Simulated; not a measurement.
# Pb2C (model cell, started as cuprite): following an unstable mode

Wanted: the energy along a soft mode of Pb2C (model cell, started as cuprite) and the structure at the end.

Method: DFT PBEsol, scalar-relativistic, plane waves, PAW.

The structure was built from a prototype and need not be the compound's stable phase.

### Step 1. The starting structure

The structure is cubic, space group Pn-3m (No. 224). The conventional cell has a = 5.312 Å, b = 5.312 Å, c = 5.312 Å, α = 90.00°, β = 90.00°, γ = 90.00°. C has 4 Pb at 2.30 Å nearest. Nearest to Pb lie 2 C at 2.30 Å. Farther neighbours are not listed.

As a file:

```cif
data_structure
_symmetry_space_group_name_H-M 'P 1'
_symmetry_Int_Tables_number 1
_cell_length_a 5.3121
_cell_length_b 5.3121
_cell_length_c 5.3121
_cell_angle_alpha 90.000
_cell_angle_beta 90.000
_cell_angle_gamma 90.000
_cell_volume 149.90
loop_
_atom_site_label
_atom_site_type_symbol
_atom_site_fract_x
_atom_site_fract_y
_atom_site_fract_z
_atom_site_occupancy
C1 C 0.00000 0.00000 0.00000 1
C2 C 0.50000 0.50000 0.50000 1
Pb3 Pb 0.25000 0.25000 0.25000 1
Pb4 Pb 0.75000 0.75000 0.25000 1
Pb5 Pb 0.75000 0.25000 0.75000 1
Pb6 Pb 0.25000 0.75000 0.75000 1
```

### Step 2. Response at finite wavevector

The cell comes from relaxations at this level that are not shown. Stability and thermal properties need the whole zone. Linear response on a 2×2×2 q mesh gives force constants as far as a supercell of that size would.

input.yaml reads:

```yaml
crystal:
  lattice:
    - [5.3121165119, 0.0, 0.0]
    - [0.0, 5.3121165119, 0.0]
    - [0.0, 0.0, 5.3121165119]
  atoms:
    - { symbol: C, position: [0.0, 0.0, 0.0] }
    - { symbol: C, position: [0.5, 0.5, 0.5] }
    - { symbol: Pb, position: [0.25, 0.25, 0.25] }
    - { symbol: Pb, position: [0.75, 0.75, 0.25] }
    - { symbol: Pb, position: [0.75, 0.25, 0.75] }
    - { symbol: Pb, position: [0.25, 0.75, 0.75] }
kpoints:
  mp_grid: { grid: [6, 6, 6] }
hamiltonian:
  xc: pbesol
scf:
  occupations: { method: methfessel_paxton, width: 0.15 }
output:
  eigenvalues: true
phonons:
  method: dfpt
  qmesh: [2, 2, 2]
  temperatures: { t_max: 1000, t_step: 50 }
  qpath:
    path:
      - [[0.0, 0.0, 0.0], [0.0, 0.5, 0.0], [0.5, 0.5, 0.0], [0.0, 0.0, 0.0], [0.5, 0.5, 0.5], [0.0, 0.5, 0.0]]
      - [[0.5, 0.5, 0.5], [0.5, 0.5, 0.0]]
    npoints: 10
```

On the command line:

```
$ dft run input.yaml --threads 8 --pin off --max-ram 14336MiB --backend cpu --events-out ev --progress --plain --runs-dir out
```

Numbers of over 12 decimals in the logs are rounded to 6 here.

What it wrote:

```text
Warning: phonons: the dynamical matrix that this run interpolates holds no multipole term above the dipole-dipole one, and a site of this crystal is no centre of inversion, so its interpolated transverse optical and acoustic branches and sound speeds can stay off near Gamma, and the density of states and the thermodynamics with them. What a run solves at a wave vector of phonons.qpoints, Gamma apart, where the deck admits one, is free of this, and under fd what a larger phonons.supercell samples
Engine: dft, aarch64-unknown-linux-gnu
Pseudopotentials: kind: paw
Pseudopotential: C, paw, valence charge 4, recommended cutoff 420 eV (normal), C.paw
Pseudopotential: Pb, paw, valence charge 14, recommended cutoff 420 eV (normal), Pb.paw
Functional definition: PBEsol
  exchange = pbesol_x
  correlation = pbesol_c
Crystal: 6 atoms, lattice volume = 149.900 Å³
Basis set: ecut = 420 eV, 2945 PW (Γ), exchange–correlation on 72×72×72 points (8 copies of the dense FFT grid, shifted against one another)
Bands: 39, of which v1, the nominal top of the filled ones, is band 32 counted from 1 (31 counted from 0)
Symmetry: 48 space group operations
k-points: 20 of 216
Non-local potential: C, projectors of the file, l = 0: 2, l = 1: 2, l = 2: 1
Non-local potential: Pb, projectors of the file, l = 0: 2, l = 1: 2, l = 2: 2, l = 3: 2
PAW form: soft (Blöchl's): semilocal exchange-correlation on the pseudo side does not see the compensation charge
PAW frozen core: C, regenerated for the run's functional, and the local potential with it (the file was generated under x = pbe(κ = 0.804, μ = 0.219515), c = pbe(β = 0.066725))
PAW frozen core: Pb, regenerated for the run's functional, and the local potential with it (the file was generated under x = pbe(κ = 0.804, μ = 0.219515), c = pbe(β = 0.066725))
PAW one-centre angular grid: C, 110 points (default); XC on 64 Gauss nodes
PAW one-centre angular grid: Pb, 590 points (default); XC on 64 Gauss nodes
Initial density: superposition of atomic densities (neutral atoms: chi_scale 0, normalization atom), corrected by the library's trained network
Initial wavefunctions: pseudopotential atomic-orbital guess
Functional: x = pbesol(κ = 0.804, μ = 0.123457), c = pbesol(β = 0.046)
SCF iter   1: F=—  HF=-47504.247954 eV  |F-HF|=—  |Δ(HF+E_count)|=         —  Δρ=1.11e-2  dr2=3.35e-1  ethr=1.77e-3  ⟨swp⟩=9.7  Hψ=3668  notcnv=0
preconditioner: auto → Resta (q_TF=auto, 2.367 Å⁻¹)  ε∞=3.7  [insulator: Δε(μ)=0.137 eV  Ē_g=14.640 eV  σ=0.150 eV  W_gap=0.59  n_scr=32 (ndim 8)  ℏωp=24.3 eV  f_vac=0.000  D(μ)=3.03/eV (n_scr^D=18)  ε∞_Penn≈3.7]
SCF iter   2: F=—  HF=-47504.187937 eV  |F-HF|=—  |Δ(HF+E_count)|=   6.00e-2  S|Δr|=    0.00e0  Δρ=3.50e-3  dr2=3.39e-2  ethr=5.24e-4  ⟨swp⟩=1.6  Hψ=979  notcnv=0
preconditioner: auto → Kerker (q_TF=auto, 2.367 Å⁻¹)  [metal: Δε(μ)=0.020 eV  Ē_g=14.636 eV  σ=0.150 eV  W_gap=0.11  n_scr=32 (ndim 8)  ℏωp=24.3 eV  f_vac=0.000  D(μ)=4.08/eV (n_scr^D=26)]
SCF iter   3: F=—  HF=-47504.182442 eV  |F-HF|=—  |Δ(HF+E_count)|=   5.50e-3  S|Δr|=    0.00e0  Δρ=6.97e-4  dr2=3.67e-4  ethr=5.30e-5  ⟨swp⟩=2.0  Hψ=919  notcnv=0
SCF iter   4: F=—  HF=-47504.182615 eV  |F-HF|=—  |Δ(HF+E_count)|=   1.73e-4  S|Δr|=    0.00e0  Δρ=2.08e-4  dr2=1.30e-4  ethr=5.73e-7  ⟨swp⟩=2.6  Hψ=1112  notcnv=0
SCF iter   5: F=—  HF=-47504.182598 eV  |F-HF|=—  |Δ(HF+E_count)|=   1.70e-5  S|Δr|=    0.00e0  Δρ=3.15e-5  dr2=1.65e-6  ethr=2.04e-7  ⟨swp⟩=2.0  Hψ=938  notcnv=0
SCF iter   6: F=—  HF=-47504.182598 eV  |F-HF|=—  |Δ(HF+E_count)|=   7.14e-7  S|Δr|=    0.00e0  Δρ=8.13e-6  dr2=1.79e-7  ethr=2.58e-9  ⟨swp⟩=2.5  Hψ=1309  notcnv=0
SCF iter   7: F=—  HF=-47504.182598 eV  |F-HF|=—  |Δ(HF+E_count)|=   1.96e-8  S|Δr|=    0.00e0  Δρ=1.82e-6  dr2=5.80e-9  ethr=2.79e-10  ⟨swp⟩=2.0  Hψ=947  notcnv=0
SCF iter   8: F=—  HF=-47504.182598 eV  |F-HF|=—  |Δ(HF+E_count)|=   1.31e-9  S|Δr|=    0.00e0  Δρ=6.50e-7  dr2=9.28e-10  ethr=9.07e-12  ⟨swp⟩=3.4  Hψ=1638  notcnv=0
SCF iter   9: F=—  HF=-47504.182598 eV  |F-HF|=—  |Δ(HF+E_count)|=  1.46e-10  S|Δr|=    0.00e0  Δρ=1.11e-7  dr2=1.83e-11  ethr=1.45e-12  ⟨swp⟩=2.0  Hψ=932  notcnv=0
SCF iter  10: F=-47504.182598 eV  HF=-47504.182598 eV  |F-HF|=0.00e0  |Δ(HF+E_count)|=  7.28e-12  S|Δr|=    0.00e0  Δρ=3.84e-8  dr2=2.29e-12  ethr=1.00e-12  ⟨swp⟩=12.8  Hψ=4506  notcnv=0
SCF 1 converged in 10 iterations: F = -47504.182598 eV  dr2 = 2.29e-12
  greatest PAW one-centre occupation: 0.979 electrons in one spin orbital (limit 2), on the Pb atom at site 5 (counted from 0), in its partial waves of l = 2
Initial density: read from a saved state, or passed on in memory by an earlier SCF of this step, an earlier step, the calling program or the single point that the run made first
iter 1 solved again at ethr=2.26e-7 eV; its pass at ethr=3.10e-3 eV (dr2=1.45e-4 eV) is discarded
SCF iter   1: F=—  HF=-47504.182598 eV  |F-HF|=—  |Δ(HF+E_count)|=         —  Δρ=2.95e-7  dr2=1.55e-10  ethr=2.26e-7  ⟨swp⟩=4.2  Hψ=6143  notcnv=0
eigensolver tolerance schedule: the retry pair's looser diagonalisation over-reported the residual by 933522.66 of it (diagonalisation noise at an unbounded share of the residual, at the tolerance the schedule requests for it); recorded, not acted on — ethr = c·dr2/N_el stays at c = 1.0e-1
preconditioner: auto → Kerker (q_TF=auto, 2.367 Å⁻¹)  [metal: Δε(μ)=0.038 eV  Ē_g=14.638 eV  σ=0.150 eV  W_gap=0.21  n_scr=32 (ndim 8)  ℏωp=24.3 eV  f_vac=0.000  D(μ)=4.43/eV (n_scr^D=26)]
SCF iter   2: F=—  HF=-47504.182598 eV  |F-HF|=—  |Δ(HF+E_count)|=   8.07e-8  S|Δr|=    0.00e0  Δρ=1.51e-7  dr2=2.96e-11  ethr=1.00e-12  ⟨swp⟩=5.0  Hψ=2597  notcnv=0
SCF iter   3: F=—  HF=-47504.182598 eV  |F-HF|=—  |Δ(HF+E_count)|=  1.46e-11  S|Δr|=    0.00e0  Δρ=1.00e-7  dr2=1.32e-11  ethr=1.00e-12  ⟨swp⟩=7.5  Hψ=2448  notcnv=0
SCF iter   4: F=-47504.182598 eV  HF=-47504.182598 eV  |F-HF|=1.46e-11  |Δ(HF+E_count)|=  7.28e-12  S|Δr|=    0.00e0  Δρ=2.63e-8  dr2=1.09e-12  ethr=1.00e-12  ⟨swp⟩=2.5  Hψ=1519  notcnv=0
SCF 2 converged in 4 iterations: F = -47504.182598 eV  dr2 = 1.09e-12
phonons: the bands overlap, so this run is a metal and interpolates without the dipole-dipole term. If the crystal is really an insulator or semiconductor, its LO-TO splitting is missing
NSCF: frozen V_eff on 20 k-points
NSCF: frozen V_eff on 68 k-points
DFPT response loops at q = (0, 0, 0) (fractional): preconditioner auto → Kerker (q_TF=auto, 2.367 Å⁻¹) (partly filled bands, converged f_vac=0.000); β = 1.00, the filter's whole step (`scf.mixing.beta` (0.50) is not read by the response loops under this deck's `scf.mixing.preconditioner`; to damp them name `kerker` or `kerker_dos`, under which they read `scf.mixing.beta`, and type it under 1.00, their step now; both keys bind the ground state too); Broyden in place of MSR1
NSCF: frozen V_eff on 224 k-points
DFPT response loops at q = (0, 0, -0.5) (fractional): mixed as the last ones told, above
NSCF: frozen V_eff on 224 k-points
DFPT response loops at q = (0, -0.5, -0.5) (fractional): mixed as the last ones told, above
NSCF: frozen V_eff on 136 k-points
DFPT response loops at q = (-0.5, -0.5, -0.5) (fractional): mixed as the last ones told, above
SCF converged after 10 iterations
Stability not checked: this state was not tested for a lower state beside it, because cold or Methfessel-Paxton smearing, or corrected tetrahedra, fill the levels in a way that the test cannot read (fill_not_monotonic; see scf.lower_state_search)
Free energy (F): -47504.182598 eV
Harris-Foulkes:  -47504.182598 eV  (|F-HF|=0.00e0)
Internal energy: -47504.173435 eV  (E = F + TS)
E sigma→0 (E₀):  -47504.180308 eV
Entropy (-TS):   -0.009163 eV (-1.527 meV/atom)
Fermi energy:    9.055357 eV
--- Per-component energies (eV) ---
  E_band       = -222.457916
  E_kinetic    = 1321.132690
  E_local      = -4666.187050  (includes V_loc(G=0)·N_el)
  E_nonlocal   = 1465.544050
  E_hartree    = 1831.174273
  E_xc         = -964.257084
  E_vxc        = -640.720960  (∫ρ·V_xc dr)
  E_paw        = -41218.684579  (= ΣΔE_a)
  E_vpaw       = -1364.575349  (= ΣTr[D̂ρ^β])
  E_aug_tail   = 0.000177  (compensation charges beyond the density's cutoff)
  E_ewald      = -5273.186580
  E_core_change = 0.290667  (= ΣΔE_core)
  E_smearing   = -0.009163  (= −TS)
  E_closure    = 0.000000  (closes the sum)
  Σ components = -47504.182598   (vs F -47504.182598, Δ=0.00e0)
--- Band table (eV; the first three rows and the last of 20) ---
  k-point 0: bands = [... 28 lower, 5.6044, 6.4786, 6.4786, 10.4548, 10.4548, 10.4548, 10.8743, 10.8743, ... 3 higher]
  k-point 1: bands = [... 28 lower, 6.4486, 6.6575, 6.9642, 9.8998, 9.8998, 10.2469, 10.2534, 11.2753, ... 3 higher]
  k-point 2: bands = [... 28 lower, 7.1825, 7.6105, 8.2036, 9.0980, 9.5106, 9.5106, 9.6376, 11.0742, ... 3 higher]
  k-point 19: bands = [... 28 lower, 6.7560, 8.7619, 8.7619, 8.7619, 10.2924, 10.2924, 10.2924, 12.5108, ... 3 higher]
--- Phonons (Γ-DFPT): 2 representative perturbations + reference (Σ response iterations 7) ---
  ASR residual: 3.105e-5 → 0.000e0 eV/Å²; symmetrization residual: 1.555e-6 eV/Å²
  ASR residual per site (eV/Å²): 2.45e-5 2.45e-5 3.10e-5 3.10e-5 3.10e-5 3.10e-5
  Γ frequencies (cm⁻¹): -101.02 -101.02 -101.02 -76.38 -76.38 -76.38 -44.56 -44.56 -44.56 -41.34 -41.34 0.00 0.00 0.00 137.79 353.23 353.23 353.23
--- Phonons (arbitrary-q DFPT): 4 irreducible q on the 2×2×2 mesh ---
  q = [0.0000, 0.0000, 0.0000] (star 1, of the zone-centre solve; hermiticity 6.70e-7, symmetrization 8.71e-13): -101.02 -101.02 -101.02 -76.38 -76.38 -76.38 -44.56 -44.56 -44.56 -41.34 -41.34 0.00 0.00 0.00 137.79 353.23 353.23 353.23
  q = [0.0000, 0.0000, -0.5000] (star 3, 4 solved perturbations in 284 linear systems a pass and spin channel, the states on 112 of 216 k-point pairs; hermiticity 7.82e-7, symmetrization 9.69e-9): -84.21 -84.21 -52.34 -52.34 -50.85 -50.85 -49.27 -49.27 29.50 29.50 61.73 61.73 95.02 95.02 308.64 308.64 407.80 407.80
  q = [0.0000, -0.5000, -0.5000] (star 3, 4 solved perturbations in 284 linear systems a pass and spin channel, the states on 112 of 216 k-point pairs; hermiticity 5.10e-7, symmetrization 4.40e-9): -278.53 -278.53 -59.00 -59.00 -45.33 -45.33 -40.52 -40.52 28.03 28.03 42.88 42.88 86.94 86.94 275.92 275.92 383.61 383.61
  q = [-0.5000, -0.5000, -0.5000] (star 1, 2 solved perturbations in 108 linear systems a pass and spin channel, the states on 68 of 216 k-point pairs; hermiticity 4.53e-7, symmetrization 6.02e-9): -92.95 -92.95 -92.95 -40.72 -40.72 -40.72 -37.37 -37.37 30.57 30.57 30.57 139.85 253.06 253.06 253.06 341.96 341.96 341.96
  sum rule: each row above includes the acoustic sum rule's correction from the zone centre's row sums; it moved no ω² by more than (0.74 cm⁻¹)²
  mesh force constants: q→R imaginary residual 3.41e-17; ASR residual 3.105e-5 → 0.000e0 eV/Å²; symmetrization residual 6.217e-15 eV/Å²
  interpolated dispersion: 62 rows × 18 modes
  density of states and harmonic sums: on the 12×12×12 q-mesh, interpolated from the force constants of a 2×2×2 supercell (no non-analytic term)
  largest difference from the sums on the solved wave vectors: F 1.77e-1 eV, S 2.32e-4 and C_V 6.76e-5 eV/K
  zero-point energy: 0.104013 eV/cell   skipped modes (ω ≤ 0): 693, of them read as no rigid motion or as one in doubt: 690 (8.098e0 modes/cell left out, lowest -278.53 cm⁻¹)   left out of the sums: 4.50e-1 of the cell's modes: C_V's classical limit lies that fraction below 3 k_B per atom; for a crystal, a wire or a layer, F and S can be off by more, and a phonons.interpolated_qmesh denser along its periods is the remedy for the sampling
```

Run time: 89 s. Hardware: 8 threads of Arm Neoverse V2, shared host; peak memory 2 GiB.

This step gave:

- volume per atom: 24.98 Å³
- gap on the k-mesh: 0 eV
- sum-rule residual before enforcement: 3.10e-5 eV/Å²
- lowest frequency on the path: -278.5 cm⁻¹
- point group: m-3m
- highest frequency on the path or at a solved wavevector: 418.3 cm⁻¹
- highest optical mode at the zone centre (no LO-TO term): 353.2 cm⁻¹
- lowest optical zone-centre mode: -101.0 cm⁻¹
- lowest mode on the q mesh (acoustic modes at Γ apart): -278.5 cm⁻¹

Frequencies (cm⁻¹) solved at each irreducible wavevector; negative means imaginary. Frequencies by wavevector, by row:

```
q in reciprocal lattice units  star  mode 1  mode 2  mode 3  mode 4  mode 16  mode 17  mode 18
                        0 0 0     1    -101    -101    -101   -76.4    353.2    353.2    353.2
                     0 0 -0.5     3   -84.2   -84.2   -52.3   -52.3    308.6    407.8    407.8
                  0 -0.5 -0.5     3  -278.5  -278.5     -59     -59    275.9    383.6    383.6
               -0.5 -0.5 -0.5     1     -93     -93     -93   -40.7      342      342      342
```

Interpolated from a 2×2×2 q mesh. The phonon branches at the labelled points (cm⁻¹):

```
    point  branch 1  branch 2  branch 3  branch 4  branch 15  branch 16  branch 17  branch 18
        Γ      -101      -101      -101       -76        138        353        353        353
  halfway      -101      -101       -58       -54        186        350        382        382
        X       -84       -84       -52       -52        309        309        408        408
  halfway      -197      -197       -56       -56        276        276        403        403
        M      -278      -278       -59       -59        276        276        384        384
  halfway      -157      -153       -58       -54        206        326        393        398
        Γ      -101      -101      -101       -76        138        353        353        353
  halfway      -153      -119      -119       -51        158        377        378        378
        R       -93       -93       -93       -41        253        342        342        342
  halfway      -197      -136       -84       -59        177        351        358        407
        X       -84       -84       -52       -52        309        309        408        408
jump to R       -93       -93       -93       -41        253        342        342        342
  halfway      -178      -178       -79       -50        253        320        378        378
        M      -278      -278       -59       -59        276        276        384        384
```

Symmetry leaves 4 wavevectors to solve. The lowest mode among them, the acoustic zeros apart, lies at q = (0, -0.5, -0.5) and is imaginary, 278.5i cm⁻¹, so the energy falls along it.

### Step 3. The mode frozen in, largest atomic shift 0 Å

The mode followed lies at Γ with frequency 101.0i cm⁻¹ and is 3-fold degenerate, one of the unstable modes though not the softest. At small amplitude the distorted cell has space group no. 12 by a symmetry search on the positions. The undistorted cell that holds it gives the zero of energy on the same k mesh.

input.yaml, the sections that differ from step 2:

```yaml
output:
  forces: true
  stress: true
  eigenvalues: true
# crystal, kpoints, hamiltonian, scf: as in step 2
# phonons: removed
```

What it wrote:

```text
[...]
Crystal: 6 atoms, lattice volume = 149.900 Å³
Basis set: ecut = 420 eV, 2945 PW (Γ), exchange–correlation on 72×72×72 points (8 copies of the dense FFT grid, shifted against one another)
Bands: 39, of which v1, the nominal top of the filled ones, is band 32 counted from 1 (31 counted from 0)
Symmetry: 48 space group operations
[...]
k-points: 20 of 216
[...]
k-point 0: bands = [... 28 lower, 5.6045, 6.4787, 6.4787, 10.4549, 10.4549, 10.4549, 10.8743, 10.8743, ... 3 higher]
  k-point 1: bands = [... 28 lower, 6.4487, 6.6575, 6.9642, 9.8999, 9.8999, 10.2469, 10.2534, 11.2753, ... 3 higher]
  k-point 2: bands = [... 28 lower, 7.1826, 7.6105, 8.2036, 9.0981, 9.5106, 9.5106, 9.6376, 11.0742, ... 3 higher]
  k-point 19: bands = [... 28 lower, 6.7561, 8.7619, 8.7619, 8.7619, 10.2925, 10.2925, 10.2925, 12.5108, ... 3 higher]
[key lines of the parts left out:]
SCF converged after 7 iterations
Free energy (F): -47504.182598 eV
Fermi energy:    9.055378 eV
P = ⅓ Tr σ = -0.0009 GPa (-0.009 kbar)
```

Elapsed: 1.1 s, on 8 threads; peak memory 0.61 GiB.

This step gave:

```
pressure                         : -8.56e-4 GPa
energy from the undistorted cell : 0 meV/atom
```

The run ends at a pressure of 0.00 GPa.

### Step 4. The mode frozen in, largest atomic shift 0.04 Å

The atoms are moved along the unstable eigenvector, the largest shift by 0.04 Å, with the cell fixed.

Changes to input.yaml since step 3:

```diff
@@ -6,4 +6,4 @@
   atoms:
-    - { symbol: C, position: [0.0, 0.0, 0.0] }
-    - { symbol: C, position: [0.5, 0.5, 0.5] }
+    - { symbol: C, position: [0.0021718839, 0.0068750322, -0.0021718839] }
+    - { symbol: C, position: [0.4978281161, 0.4931249678, 0.5021718839] }
     - { symbol: Pb, position: [0.25, 0.25, 0.25] }
```

What it wrote:

```text
[...]
Crystal: 6 atoms, lattice volume = 149.900 Å³
Basis set: ecut = 420 eV, 2945 PW (Γ), exchange–correlation on 72×72×72 points (8 copies of the dense FFT grid, shifted against one another)
Bands: 39, of which v1, the nominal top of the filled ones, is band 32 counted from 1 (31 counted from 0)
Symmetry: 4 space group operations
[...]
k-points: 68 of 216
[...]
k-point 0: bands = [... 28 lower, 5.6908, 6.4787, 6.4874, 10.2786, 10.4839, 10.6218, 10.8674, 10.8733, ... 3 higher]
  k-point 1: bands = [... 28 lower, 6.4559, 6.6618, 6.9664, 9.8332, 9.9273, 10.2497, 10.2981, 11.2761, ... 3 higher]
  k-point 2: bands = [... 28 lower, 7.1829, 7.6159, 8.2047, 9.0893, 9.4349, 9.5498, 9.6963, 11.0615, ... 3 higher]
  k-point 67: bands = [... 28 lower, 6.7623, 8.6318, 8.7430, 8.9203, 10.1602, 10.3179, 10.4232, 12.5099, ... 3 higher]
[key lines of the parts left out:]
SCF converged after 6 iterations
Free energy (F): -47504.182856 eV
Fermi energy:    9.054556 eV
P = ⅓ Tr σ = 0.0201 GPa (0.201 kbar)
```

Run time: 2.8 s. Hardware: 8 threads; peak memory 0.75 GiB.

This step gave:

```
pressure                         : 0.02008 GPa
energy from the undistorted cell : -0.247 meV/atom
```

The energy, extrapolated to zero smearing, is -0.25 meV/atom against the undistorted cell.

The run ends at a pressure of 0.02 GPa, with forces up to 0.0043 eV/Å.

### Step 5. Energy along the mode, all amplitudes (two of the runs are shown above)

An imaginary frequency means negative curvature, so the energy should fall and then rise again as anharmonic terms take over.

This step gave:

```
depth at the lowest point sampled  : 0.247 meV/atom
largest atomic shift at that point : 0.04 Å
```

Energy from the parent against largest shift of an atom, one sign:

```
largest shift of an atom, one sign (Å)  energy from the parent (meV/atom)
                                0.0000                                  0
                                0.0400                             -0.247
                                0.0800                                  0
                                0.1400                               2.27
                                0.2200                                4.8
```

Displacement at unit largest shift by atom:

```
atom   x (Å)   y (Å)   z (Å)   size
  C1   0.288   0.913  -0.288  1.000
  C2  -0.288  -0.913   0.288  1.000
 Pb3   0.000   0.000   0.000  0.000
 Pb4   0.000   0.000   0.000  0.000
 Pb5   0.000   0.000   0.000  0.000
 Pb6   0.000   0.000   0.000  0.000
```

The lowest of the steps tried is at 0.04 Å, 0.247 meV/atom below the parent; the bottom of the well need not coincide with a step.

[end of part 1 of 2]

[Logs are printed without paths, hosts, clocks, repeated set-up lines and the standing remarks that a program may print on its own settings, such as how far it seeks lower states.]

[Hosts, paths, dates, database ids (printed as entryN), source tags and the programs' standing remarks are cut or masked in the printed files.]
